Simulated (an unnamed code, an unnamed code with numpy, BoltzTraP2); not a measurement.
## LiTlI2 (invented, alpha-NaFeO2 type): |S| of holes against n = N_ionised, fitted and tested on a withheld row

System: LiTlI2 (invented, alpha-NaFeO2 type), 1 Li, 1 Tl and 2 I in the cell, space group R-3m. Cell as run: a = 8.188, b = 8.188, c = 8.188 Å, angles 31.2, 31.2, 31.2°, 4 atoms. From the study “What limits the mobility in LiTlI2 (invented, alpha-NaFeO2 type)”.

Method: DFT PBEsol, scalar-relativistic, plane waves, PAW (unnamed code). Settings shared by all rows: cutoff 420 eV. The relaxation-time mobilities include in-scattering, computed again from the inputs after a first pass without it. The continuum model cannot tell whether a carrier traps itself on a few atoms, as holes do in many halides and oxides. Two models stand side by side: the polaron model dresses the carrier and counts polar modes alone, while the relaxation-time model keeps the bare mass and adds acoustic and impurity scattering, so their mobilities need not agree. Hellwarth's formula also reads low where kT is well under the phonon energy, by about 3kT/2ħω. These are closed-form models on parabolic, isotropic bands, good for trends.

Parabolic valleys; elastic rates added, polar scattering with in-scattering (Rode's ladder).

Results; the value marked ? is withheld:

```
n = N_ionised (cm⁻³)  |S| of holes (μV/K)
            1.000e15                  997
            1.000e16                  798
            1.000e17                  601
            1.000e18                    ?
            1.000e19                  227
            1.000e20                   80
```

Fit the rows given and predict the |S| of holes at n = N_ionised = 1.000e18 cm⁻³.

**Law.** For a non-degenerate semiconductor the Seebeck coefficient moves by (k/e) ln 10 = 198 μV/K for each decade of carriers, a straight line in log10 n. Only rows with |S| over 200 μV/K (a picked bound, near the onset of degeneracy) and past any maximum of |S| are used. In symbols, S = c0 + c1 log10 n, with |S| of holes in μV/K.

**Fit.** Least squares on 4 rows: the means are 16.75 for log10 n and 655.75 for the value; the sums about the means are Sxx = 8.75 and Sxy = -1682.25. So c1 = Sxy/Sxx = -192.26 and c0 = 655.75 − c1 × 16.75 = 3876.06.

```
n = N_ionised (cm⁻³)  log10 n  computed    fit  computed − fit
            1.000e15       15       997  992.2             4.8
            1.000e16       16       798  799.9            -1.9
            1.000e17       17       601  607.6            -6.6
            1.000e19       19       227  223.1             3.9
```

The slope is -192 μV/K a decade, 97 % of the non-degenerate 198.

**Prediction.** At n = N_ionised = 1.000e18 cm⁻³, log10 n = 18, so the law predicts 415.4 μV/K. The computed value is 408 μV/K, 7.4 below the prediction (1.8 % of it). The row lies between fitted rows, so this is an interpolation. The miss is 1.6 times the rms residual of the fit, 4.6.

Wall times in the study that this comes from, which may hold more runs than are used here (PBEsol, LiTlI2, 4 atoms), all on 2 threads of AMD EPYC 9R45 (Zen 5), shared host:

| program | run | k-mesh | cutoff | dense mesh | runs | wall time |
| --- | --- | --- | --- | --- | --- | --- |
| unnamed code | SCF | 6×6×6 | 420 eV | – | 4 | 1.7 to 8.3 s each |
| unnamed code | cell relaxation | 6×6×6 | 420 eV | – | 1 | 11 s |
| unnamed code | cell relaxation | 9×9×9 | 420 eV | – | 2 | 16 to 17 s each |
| unnamed code | SCF | 9×9×9 | 420 eV | – | 1 | 3.6 s |
| unnamed code | SCF, dense-mesh levels and bands, from a saved state | 9×9×9 | 420 eV | 18×18×18 | 1 | 23 s |
| unnamed code | SCF and states at listed k-points, from a saved state | 9×9×9 | 420 eV | – | 1 | 8.7 s |
| BoltzTraP2 | BoltzTraP2 interpolation and integration | – | – | 18×18×18 | 1 | 7 s |
| unnamed code | relaxation of atoms and states at listed k-points | 6×6×6 | 420 eV | – | 6 | 3.9 to 7.4 s each |
| unnamed code | DFPT phonons | 9×9×9 | 420 eV | – | 1 | 6.7 min |

[Launcher and loader lines and one remark on files are left out of these logs.]

[Logs are printed without paths, hosts, clocks, repeated set-up lines and the standing remarks that a program may print on its own settings, such as how far it seeks lower states.]

[Hosts, paths, dates, database ids (printed as entryN), source tags and the programs' standing remarks are cut or masked in the printed files.]
